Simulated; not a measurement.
## Li2S/CdF2: short-period superlattices

Aim: gap, minibands and decay constants of Li2S/CdF2 superlattices of several periods. The crystals are Li2S fluorite(111) and CdF2 fluorite(111), on a common net of side 3.882 Å (-3.9 % and +0.0 % against typed lattice constants near PBE's). Layer spacings come from each crystal relaxed along the normal on that net, and the joins take bond lengths estimated from both crystals. The stacks are then relaxed. The first steps treat the bulk crystals alone. PBEsol has lattice constants of its own, so the true strain differs.

Main program and level: unnamed code; PBEsol DFT, plane waves, PAW files, in the first sound run; inputs show where later runs differ.

## Step 1: The starting structure

Symmetry: R-3m, No. 166, trigonal system. Conventional cell: a = 3.882 Å, b = 3.882 Å, c = 10.157 Å, α = 90.00°, β = 90.00°, γ = 120.00°. Nearest to Li lie 4 S at 2.40 to 2.54 Å. Nearest to S lie 8 Li at 2.40 to 2.54 Å. Farther neighbours and most contacts between anions are not listed.

## Step 2: Relaxing along the normal, strain -0.0385, crystal Li2S fluorite(111)

The crystal is held to the common net and relaxed along the normal.

Input file input.yaml:

```yaml
crystal:
  lattice:
    - [3.882, 0.0, 0.0]
    - [-1.941, 3.3619106175, 0.0]
    - [0.0, 0.0, 10.156773762]
  atoms:
    - { symbol: Li, position: [0.0, 0.0, 0.0] }
    - { symbol: S, position: [0.3333333333, 0.6666666667, 0.0833333333] }
    - { symbol: Li, position: [0.6666666667, 0.3333333333, 0.1666666667] }
    - { symbol: Li, position: [0.3333333333, 0.6666666667, 0.3333333333] }
    - { symbol: S, position: [0.6666666667, 0.3333333333, 0.4166666667] }
    - { symbol: Li, position: [0.0, 0.0, 0.5] }
    - { symbol: Li, position: [0.6666666667, 0.3333333333, 0.6666666667] }
    - { symbol: S, position: [0.0, 0.0, 0.75] }
    - { symbol: Li, position: [0.3333333333, 0.6666666667, 0.8333333333] }
kpoints:
  mp_grid: { grid: [8, 8, 4] }
scf:
  occupations: { method: fixed }
  max_iter: 120
hamiltonian:
  xc: pbesol
output: {}
relax:
  f_tol: 0.01
  max_steps: 40
  cell: { fix: [a, b, angles] }
```

The run is started by

```bash
> dft run input.yaml --threads 4 --pin off --max-ram 10240MiB --backend cpu --events-out ev --progress --plain --runs-dir out
```

Numbers of over 12 decimals in the logs are rounded to 6 here.

Output:

```text
Engine: dft, x86_64-unknown-linux-gnu
Pseudopotentials: kind: paw
Pseudopotential: Li, paw, valence charge 3, recommended cutoff 420 eV (normal), Li.paw
Pseudopotential: S, paw, valence charge 6, recommended cutoff 420 eV (normal), S.paw
Functional definition: PBEsol
  exchange = pbesol_x
  correlation = pbesol_c
Crystal: 9 atoms, lattice volume = 132.555 Å³
Basis set: ecut = 420 eV, 2601 PW (Γ), exchange–correlation on 54×54×144 points (8 copies of the dense FFT grid, shifted against one another)
Bands: 27, of which v1, the nominal top of the filled ones, is band 18 counted from 1 (17 counted from 0)
Symmetry: 36 space group operations
Space group: R-3m (ITA 166), of the structure as read, at distance tolerance 5.1e-5 Å
k-points: 35 of 256
Non-local potential: Li, projectors of the file, l = 0: 3, l = 1: 2, l = 2: 1
Non-local potential: S, projectors of the file, l = 0: 2, l = 1: 2, l = 2: 2
PAW form: soft (Blöchl's): semilocal exchange-correlation on the pseudo side does not see the compensation charge
PAW frozen core: S, regenerated for the run's functional, and the local potential with it (the file was generated under x = pbe(κ = 0.804, μ = 0.219515), c = pbe(β = 0.066725))
PAW one-centre angular grid: Li, 110 points (default); XC on 64 Gauss nodes
PAW one-centre angular grid: S, 110 points (default); XC on 64 Gauss nodes
Initial density: superposition of atomic densities (neutral atoms: chi_scale 0, normalization atom), corrected by the library's trained network
Initial wavefunctions: pseudopotential atomic-orbital guess
Functional: x = pbesol(κ = 0.804, μ = 0.123457), c = pbesol(β = 0.046)
SCF iter   1: F=—  HF=-3884.794878 eV  |F-HF|=—  |Δ(HF+E_count)|=         —  Δρ=3.33e-3  dr2=2.12e-2  ethr=1.77e-3  ⟨swp⟩=5.0  Hψ=3863  notcnv=0  defer=199
preconditioner: auto → Resta (q_TF=auto, 2.196 Å⁻¹)  ε∞=3.3  [insulator: Δε(μ)=3.042 eV  Ē_g=10.399 eV  n_scr=24 (ndim 8)  ℏωp=15.8 eV  f_vac=0.000  ε∞_Penn≈3.3]
SCF iter   2: F=—  HF=-3884.784236 eV  |F-HF|=—  |Δ(HF+E_count)|=   1.06e-2  Δρ=1.47e-3  dr2=3.88e-3  ethr=5.90e-5  ⟨swp⟩=2.9  Hψ=1733  notcnv=0  defer=242
SCF iter   3: F=—  HF=-3884.782912 eV  |F-HF|=—  |Δ(HF+E_count)|=   1.32e-3  Δρ=3.14e-4  dr2=1.11e-4  ethr=1.08e-5  ⟨swp⟩=3.0  Hψ=1543  notcnv=0  defer=207
automatic band count: iteration 3 solves 26 bands in place of 27: the levels show a gap, and the empty bands left out lie too high to hold charge; the band table lists the bands solved (type scf.n_extra_bands for more)
SCF iter   4: F=—  HF=-3884.782958 eV  |F-HF|=—  |Δ(HF+E_count)|=   4.57e-5  Δρ=7.29e-5  dr2=1.46e-5  ethr=3.07e-7  ⟨swp⟩=2.2  Hψ=1142  notcnv=0  defer=112
SCF iter   5: F=—  HF=-3884.783062 eV  |F-HF|=—  |Δ(HF+E_count)|=   1.05e-4  Δρ=3.59e-5  dr2=2.58e-6  ethr=4.04e-8  ⟨swp⟩=2.0  Hψ=1261  notcnv=0  defer=80
SCF iter   6: F=—  HF=-3884.783062 eV  |F-HF|=—  |Δ(HF+E_count)|=   5.47e-7  Δρ=7.43e-6  dr2=1.06e-7  ethr=7.17e-9  ⟨swp⟩=2.0  Hψ=1164  notcnv=0  defer=80
SCF iter   7: F=-3884.783062 eV  HF=-3884.783062 eV  |F-HF|=7.60e-10  |Δ(HF+E_count)|=   4.00e-8  Δρ=6.86e-7  dr2=8.33e-10  ethr=2.78e-10  ⟨swp⟩=4.0  Hψ=2418  notcnv=0
SCF 1 converged in 7 iterations: F = -3884.783062 eV  dr2 = 8.33e-10
  greatest PAW one-centre occupation: 1.000 electrons in one spin orbital (limit 2), on the Li atom at site 8 (counted from 0), in its partial waves of l = 0
relax step   1: F+E_penalty+E_count = -3884.78306197 eV  Δ(F+E_penalty+E_count) = +0.000e0 eV  max|allowed force component| = 7.870e-2 eV/Å  Δτ_max = 0.0000 Å  P = +1.260 GPa  Ω = 132.555 Å³  fix = [a, b, alpha, beta, gamma]  reactions: a +2.890, b +2.890 GPa  (7 SCF iters, dr2 threshold 1.00e-7 eV, accepted)
Crystal: 9 atoms, lattice volume = 130.668 Å³
Basis set: ecut = 420 eV, 2565 PW (Γ), exchange–correlation on 54×54×144 points (8 copies of the dense FFT grid, shifted against one another)
Initial density: handed on by an earlier stage of this run
Initial wavefunctions: those handed on with the density
iter 1 solved again at ethr=5.47e-6 eV; its pass at ethr=3.10e-3 eV (dr2=1.97e-3 eV) is discarded
SCF iter   1: F=—  HF=-3884.804037 eV  |F-HF|=—  |Δ(HF+E_count)|=         —  Δρ=9.72e-4  dr2=1.96e-3  ethr=5.47e-6  ⟨swp⟩=2.2  Hψ=3645  notcnv=0  defer=25
automatic band count: iteration 1 solves 21 bands in place of 27: the levels show a gap, and the empty bands left out lie too high to hold charge; the band table lists the bands solved (type scf.n_extra_bands for more)
preconditioner: auto → Resta (q_TF=auto, 2.201 Å⁻¹)  ε∞=4.1  [insulator: Δε(μ)=3.086 eV  Ē_g=9.010 eV  n_scr=24 (ndim 8)  ℏωp=15.9 eV  f_vac=0.000  ε∞_Penn≈4.1]
SCF iter   2: F=—  HF=-3884.803503 eV  |F-HF|=—  |Δ(HF+E_count)|=   5.35e-4  Δρ=5.59e-4  dr2=7.29e-4  ethr=5.44e-6  ⟨swp⟩=1.0  Hψ=735  notcnv=0  defer=18
SCF iter   3: F=—  HF=-3884.803334 eV  |F-HF|=—  |Δ(HF+E_count)|=   1.68e-4  Δρ=1.06e-4  dr2=1.20e-5  ethr=2.03e-6  ⟨swp⟩=2.0  Hψ=1203  notcnv=0  defer=25
SCF iter   4: F=—  HF=-3884.803336 eV  |F-HF|=—  |Δ(HF+E_count)|=   1.68e-6  Δρ=2.76e-5  dr2=1.55e-6  ethr=3.33e-8  ⟨swp⟩=2.2  Hψ=1123  notcnv=0  defer=29
SCF iter   5: F=-3884.803337 eV  HF=-3884.803337 eV  |F-HF|=7.94e-9  |Δ(HF+E_count)|=   4.29e-7  Δρ=7.06e-6  dr2=5.29e-8  ethr=2.50e-9  ⟨swp⟩=4.0  Hψ=2384  notcnv=0
SCF 2 converged in 5 iterations: F = -3884.803337 eV  dr2 = 5.29e-8
relax step   2: F+E_penalty+E_count = -3884.80333659 eV  Δ(F+E_penalty+E_count) = -2.027e-2 eV  max|allowed force component| = 4.503e-2 eV/Å  Δτ_max = 0.0086 Å  P = +1.809 GPa  Ω = 130.668 Å³  energy of the carried Pulay correction = +4.620e-5 eV  fix = [a, b, alpha, beta, gamma]  reactions: a +3.137, b +3.137 GPa  (5 SCF iters, dr2 threshold 9.00e-7 eV, accepted)
Crystal: 9 atoms, lattice volume = 129.342 Å³
iter 1 solved again at ethr=6.21e-6 eV; its pass at ethr=3.10e-3 eV (dr2=2.23e-3 eV) is discarded
SCF iter   1: F=—  HF=-3884.808480 eV  |F-HF|=—  |Δ(HF+E_count)|=         —  Δρ=1.11e-3  dr2=2.23e-3  ethr=6.21e-6  ⟨swp⟩=1.8  Hψ=3619  notcnv=0  defer=22
automatic band count: iteration 1 solves 21 bands in place of 27: the levels show a gap, and the empty bands left out lie too high to hold charge; the band table lists the bands solved (type scf.n_extra_bands for more)
preconditioner: auto → Resta (q_TF=auto, 2.205 Å⁻¹)  ε∞=4.1  [insulator: Δε(μ)=3.076 eV  Ē_g=9.056 eV  n_scr=24 (ndim 8)  ℏωp=16.0 eV  f_vac=0.000  ε∞_Penn≈4.1]
SCF iter   2: F=—  HF=-3884.807876 eV  |F-HF|=—  |Δ(HF+E_count)|=   6.04e-4  Δρ=6.21e-4  dr2=8.07e-4  ethr=6.18e-6  ⟨swp⟩=1.0  Hψ=735  notcnv=0  defer=15
SCF iter   3: F=—  HF=-3884.807618 eV  |F-HF|=—  |Δ(HF+E_count)|=   2.58e-4  Δρ=1.05e-4  dr2=1.02e-5  ethr=2.24e-6  ⟨swp⟩=2.0  Hψ=1216  notcnv=0  defer=29
SCF iter   4: F=—  HF=-3884.807620 eV  |F-HF|=—  |Δ(HF+E_count)|=   1.80e-6  Δρ=2.42e-5  dr2=1.31e-6  ethr=2.50e-9  ⟨swp⟩=4.1  Hψ=2639  notcnv=0
SCF iter   5: F=-3884.807620 eV  HF=-3884.807620 eV  |F-HF|=1.29e-8  |Δ(HF+E_count)|=   7.80e-8  Δρ=7.18e-6  dr2=4.40e-8  ethr=2.50e-9  ⟨swp⟩=4.0  Hψ=2511  notcnv=0
SCF 3 converged in 5 iterations: F = -3884.807620 eV  dr2 = 4.40e-8
relax step   3: F+E_penalty+E_count = -3884.80761984 eV  Δ(F+E_penalty+E_count) = -4.283e-3 eV  max|allowed force component| = 1.396e-2 eV/Å  Δτ_max = 0.0132 Å  P = +2.226 GPa  Ω = 129.342 Å³  energy of the carried Pulay correction = +7.904e-5 eV  fix = [a, b, alpha, beta, gamma]  reactions: a +3.261, b +3.261 GPa  (5 SCF iters, dr2 threshold 9.00e-7 eV, accepted)
[...]
relax step   4: F+E_penalty+E_count = -3884.80783056 eV  Δ(F+E_penalty+E_count) = -2.107e-4 eV  max|allowed force component| = 1.417e-3 eV/Å  Δτ_max = 0.0035 Å  P = +2.170 GPa  Ω = 129.525 Å³  energy of the carried Pulay correction = +7.450e-5 eV  fix = [a, b, alpha, beta, gamma]  reactions: a +3.257, b +3.257 GPa  (4 SCF iters, dr2 threshold 6.07e-8 eV, accepted)
Initial wavefunctions: pseudopotential atomic-orbital guess (no wavefunctions were taken with the density)
iter 1 solved again at ethr=2.83e-7 eV; its pass at ethr=3.10e-3 eV (dr2=1.02e-4 eV) is discarded
SCF iter   1: F=—  HF=-3884.807695 eV  |F-HF|=—  |Δ(HF+E_count)|=         —  Δρ=9.40e-6  dr2=4.07e-8  ethr=2.83e-7  ⟨swp⟩=2.9  Hψ=5723  notcnv=0  defer=233
eigensolver tolerance schedule: the retry pair's looser diagonalisation over-reported the residual by 2499.87 of it (diagonalisation noise at 0.30 of the residual, at the tolerance the schedule requests for it); recorded, not acted on — ethr = c·dr2/N_el stays at c = 1.0e-1
preconditioner: auto → Resta (q_TF=auto, 2.204 Å⁻¹)  ε∞=3.3  [insulator: Δε(μ)=3.092 eV  Ē_g=10.539 eV  n_scr=24 (ndim 8)  ℏωp=16.0 eV  f_vac=0.000  ε∞_Penn≈3.3]
SCF iter   2: F=—  HF=-3884.807749 eV  |F-HF|=—  |Δ(HF+E_count)|=   5.47e-5  Δρ=4.86e-6  dr2=1.40e-8  ethr=1.13e-10  ⟨swp⟩=2.0  Hψ=1470  notcnv=0  defer=173
SCF iter   3: F=—  HF=-3884.807749 eV  |F-HF|=—  |Δ(HF+E_count)|=   1.72e-8  Δρ=1.10e-6  dr2=1.20e-9  ethr=3.89e-11  ⟨swp⟩=3.0  Hψ=1465  notcnv=0  defer=173
SCF iter   4: F=—  HF=-3884.807749 eV  |F-HF|=—  |Δ(HF+E_count)|=  7.08e-10  Δρ=3.72e-7  dr2=1.72e-10  ethr=3.33e-12  ⟨swp⟩=2.0  Hψ=1161  notcnv=0  defer=173
SCF iter   5: F=-3884.807749 eV  HF=-3884.807749 eV  |F-HF|=2.00e-11  |Δ(HF+E_count)|=  1.34e-10  Δρ=1.45e-7  dr2=2.27e-11  ethr=1.00e-12  ⟨swp⟩=4.0  Hψ=2660  notcnv=0
SCF 5 converged in 5 iterations: F = -3884.807749 eV  dr2 = 2.27e-11
relax step   5: F+E_penalty+E_count = -3884.80774941 eV  Δ(F+E_penalty+E_count) = +8.115e-5 eV  max|allowed force component| = 1.436e-3 eV/Å  Δτ_max = 0.0000 Å  P = +2.170 GPa  Ω = 129.525 Å³  fix = [a, b, alpha, beta, gamma]  reactions: a +3.257, b +3.257 GPa  stress off target by 3.52e-3 GPa on what of the cell is left free  SCF on the basis re-selected at this cell (its energy is not comparable with the rows above)  (5 SCF iters)
basis re-selected at this cell: Δ(F+E_penalty+E_count) = +8.115e-5 eV, ΔP = +0.000 GPa vs the last step (what re-selecting the basis moved, of the pressure what is left beyond the Pulay correction that the steps carried, after the strain that the cell walked since its last selection, with what the two solves' SCF thresholds leave and, on support functions, any second-order correction that the steps lacked; it is no m [...]
SCF converged after 5 iterations
Free energy (F): -3884.807749 eV
Harris-Foulkes:  -3884.807749 eV  (|F-HF|=2.00e-11)
Internal energy: -3884.807749 eV  (E = F + TS)
E sigma→0 (E₀):  -3884.807749 eV
Fermi energy:    2.855383 eV
--- Per-component energies (eV) ---
  E_band       = -511.603861
  E_kinetic    = 461.345188
  E_local      = -1067.323461  (includes V_loc(G=0)·N_el)
  E_nonlocal   = -112.876158
  E_hartree    = 322.598526
  E_xc         = -357.814720
  E_vxc        = -352.395350  (∫ρ·V_xc dr)
  E_paw        = -1870.680393  (= ΣΔE_a)
  E_vpaw       = -85.551220  (= ΣTr[D̂ρ^β])
  E_aug_tail   = 0.000071  (compensation charges beyond the density's cutoff)
  E_ewald      = -1260.242652
  E_core_change = 0.185848  (= ΣΔE_core)
  E_smearing   = -0.000000  (= −TS)
  E_closure    = -0.000000  (closes the sum)
  Σ components = -3884.807749   (vs F -3884.807749, Δ=0.00e0)
--- Forces (eV/Å), atoms counted from 1 ---
  atom   1  Li     0.00000000    -0.00000000    -0.00143639
  atom   2  S      0.00000000    -0.00000000     0.00000000
  atom   3  Li    -0.00000000     0.00000000     0.00143639
  atom   4  Li     0.00000000    -0.00000000    -0.00143639
  atom   5  S      0.00000000    -0.00000000     0.00000000
  atom   6  Li    -0.00000000     0.00000000     0.00143639
  atom   7  Li     0.00000000    -0.00000000    -0.00143639
  atom   8  S      0.00000000    -0.00000000    -0.00000000
  atom   9  Li    -0.00000000     0.00000000     0.00143639
  max |Σ_I F_I| component: 6.17e-18 eV/Å
--- Stress (GPa, compression-positive) ---
        3.256778       0.000000      -0.000000
       -0.000000       3.256778      -0.000000
       -0.000000      -0.000000      -0.003521
  P = ⅓ Tr σ = 2.1700 GPa (21.700 kbar)
--- Relaxed structure (4 steps of the walk, 4 accepted, 1 SCFs on fresh bases) ---
  F+E_penalty+E_count = -3884.80774941 eV   max|allowed force component| = 1.436e-3 eV/Å   (the final SCF, on the basis selected at the relaxed cell)
  cell:  # Å, volume = 129.5249 Å³
    - [3.882000, 0, 0]
    - [-1.941000, 3.361911, 0]
    - [0, 0, 9.924565]
  atoms:
    - { symbol: Li, position: [0, 0, -0.0018057] }
    - { symbol: S, position: [0.333333, 0.666667, 0.083333] }
    - { symbol: Li, position: [0.666667, 0.333333, 0.168472] }
    - { symbol: Li, position: [0.333333, 0.666667, 0.331528] }
    - { symbol: S, position: [0.666667, 0.333333, 0.416667] }
    - { symbol: Li, position: [0, 0, 0.501806] }
    - { symbol: Li, position: [0.666667, 0.333333, 0.664861] }
    - { symbol: S, position: [0, 0, 0.750000] }
    - { symbol: Li, position: [0.333333, 0.666667, 0.835139] }
```

It took 5 s on 4 threads of Intel Xeon Platinum 8488C (Sapphire Rapids), shared host; peak memory 0.56 GiB; 18 s of CPU time.

Relaxation path:

```
step  energy less that of the first step (eV)  largest force component (eV/Å)  pressure (GPa)  volume (Å³)
   1                                   0.0000                          0.0787            1.26       132.56
   2                                  -0.0203                          0.0450            1.81       130.67
   3                                  -0.0246                          0.0140            2.23       129.34
   4                                  -0.0248                          0.0014            2.17       129.52
  5*                                  -0.0247                          0.0014            2.17       129.52
```

Relaxation steps marked * repeat the geometry before them on a plane-wave basis chosen anew for their cell, so energy and pressure can jump there.

Forces are held to the 36 operations that the run works with; a distortion that breaks them can't arise in this run.

```
conventional cell, symmetrised  before  after  change
                         a (Å)   3.882  3.882  +0.0 %
                         b (Å)   3.882  3.882  +0.0 %
                         c (Å)  10.157  9.925  -2.3 %
              volume (Å³/atom)   14.73  14.39  -2.3 %
```

The atoms that moved most (Å, as changes of fractional coordinates times the final cell):

```
atom     dx     dy      dz  length
 Li9  0.000  0.000   0.018   0.018
 Li4  0.000  0.000  -0.018   0.018
 Li1  0.000  0.000  -0.018   0.018
 Li3  0.000  0.000   0.018   0.018
 Li7  0.000  0.000  -0.018   0.018
 Li6  0.000  0.000   0.018   0.018
```

This step gave:

```yaml
free_energy: -3884.8077 eV
fermi_energy: 2.855 eV
pressure: 2.170 GPa
```

The relaxation ends with a largest force component of 0.0014 eV/Å.

## Step 3: Band edges, strain -0.0385, crystal Li2S fluorite(111)

The band edges of this cell are searched, off the mesh as well.

Input file input.yaml:

```yaml
crystal:
  lattice:
    - [3.882, 0.0, 0.0]
    - [-1.941, 3.3619106175, 0.0]
    - [0.0, 0.0, 9.9245654521]
  atoms:
    - { symbol: Li, position: [0.0, 0.0, -0.0018056985] }
    - { symbol: S, position: [0.3333333333, 0.6666666667, 0.0833333333] }
    - { symbol: Li, position: [0.6666666667, 0.3333333333, 0.1684723652] }
    - { symbol: Li, position: [0.3333333333, 0.6666666667, 0.3315276348] }
    - { symbol: S, position: [0.6666666667, 0.3333333333, 0.4166666667] }
    - { symbol: Li, position: [0.0, 0.0, 0.5018056985] }
    - { symbol: Li, position: [0.6666666667, 0.3333333333, 0.6648609681] }
    - { symbol: S, position: [0.0, 0.0, 0.75] }
    - { symbol: Li, position: [0.3333333333, 0.6666666667, 0.8351390319] }
kpoints:
  mp_grid: { grid: [8, 8, 4] }
  band_path: { path: [VBM, CBM], npoints: 24 }
scf:
  occupations: { method: fixed }
  max_iter: 120
hamiltonian:
  xc: pbesol
output:
  eigenvalues: true
checkpoint:
  write: Li2S.run
  compress: false
  write_wavefunctions: false
```

Output:

```text
[...]
Crystal: 9 atoms, lattice volume = 129.525 Å³
Basis set: ecut = 420 eV, 2565 PW (Γ)
Bands: 27, of which v1, the nominal top of the filled ones, is band 18 counted from 1 (17 counted from 0)
Symmetry: 36 space group operations
[...]
k-points: 35 of 256
[...]
SCF iter   1: F=—  HF=-3884.819907 eV  |F-HF|=—  |Δ(HF+E_count)|=         —  Δρ=3.41e-3  dr2=2.15e-2  ethr=1.77e-3  ⟨swp⟩=4.9  Hψ=3790  notcnv=0  defer=201
[...]
SCF iter   7: F=-3884.807749 eV  HF=-3884.807749 eV  |F-HF|=2.53e-10  |Δ(HF+E_count)|=   3.22e-8  Δρ=8.51e-7  dr2=1.45e-9  ethr=2.78e-10  ⟨swp⟩=9.3  Hψ=4176  notcnv=0
SCF 1 converged in 7 iterations: F = -3884.807749 eV  dr2 = 1.45e-9
[...]
NSCF: frozen V_eff on 34 k-points
[...]
SCF converged after 7 iterations
Free energy (F): -3884.807749 eV
[...]
Internal energy: -3884.807749 eV  (E = F + TS)
E sigma→0 (E₀):  -3884.807749 eV
Fermi energy:    2.855363 eV
[...]
--- Band table (eV; the first three rows and the last of 35) ---
  k-point 0: bands = [... 14 lower, 2.4673, 2.6616, 2.8554, 2.8554, 7.1660, 8.6787, 8.8254, 8.8254, ... 5 higher]
  k-point 1: bands = [... 14 lower, 2.5845, 2.5845, 2.8156, 2.8156, 7.4575, 8.4673, 8.8206, 9.0818, ... 5 higher]
  k-point 2: bands = [... 14 lower, 2.7129, 2.7129, 2.7129, 2.7129, 8.0091, 8.0091, 9.1786, 9.2926, ... 5 higher]
  k-point 34: bands = [... 14 lower, 1.3039, 1.3039, 1.3704, 1.7267, 8.0143, 8.0143, 8.5078, 9.3340, ... 5 higher]
```

Run time: 4.2 s. Hardware: 4 threads; peak memory 0.51 GiB.

Numbers from this step:

```
gap on the k-mesh   : 3.092 eV
gap on path         : 3.092 eV, by band count; negative where bands overlap
edge places on path : 0, 0.9345 1/A along the path
```

Electronic bands along the path, in eV, zero at the Fermi level (highest filled level under fixed occupations); v1 is the highest filled band, c1 the lowest empty one:

```
  point     v4     v3     v2     v1    c1    c2    c3    c4
    VBM  -0.39  -0.19   0.00   0.00  4.31  5.82  5.97  5.97
halfway  -1.10  -0.61  -0.49  -0.45  4.60  5.25  6.04  6.44
    CBM  -1.16  -1.16  -0.90  -0.90  3.09  5.51  5.51  7.07
```

The searched edges give 3.09 eV, as on the mesh.

(Continued in part 2 of 5.)

[Logs are printed without paths, hosts, clocks, repeated set-up lines and the standing remarks that a program may print on its own settings, such as how far it seeks lower states.]

[Hosts, paths, dates, database ids (printed as entryN), source tags and the programs' standing remarks are cut or masked in the printed files.]
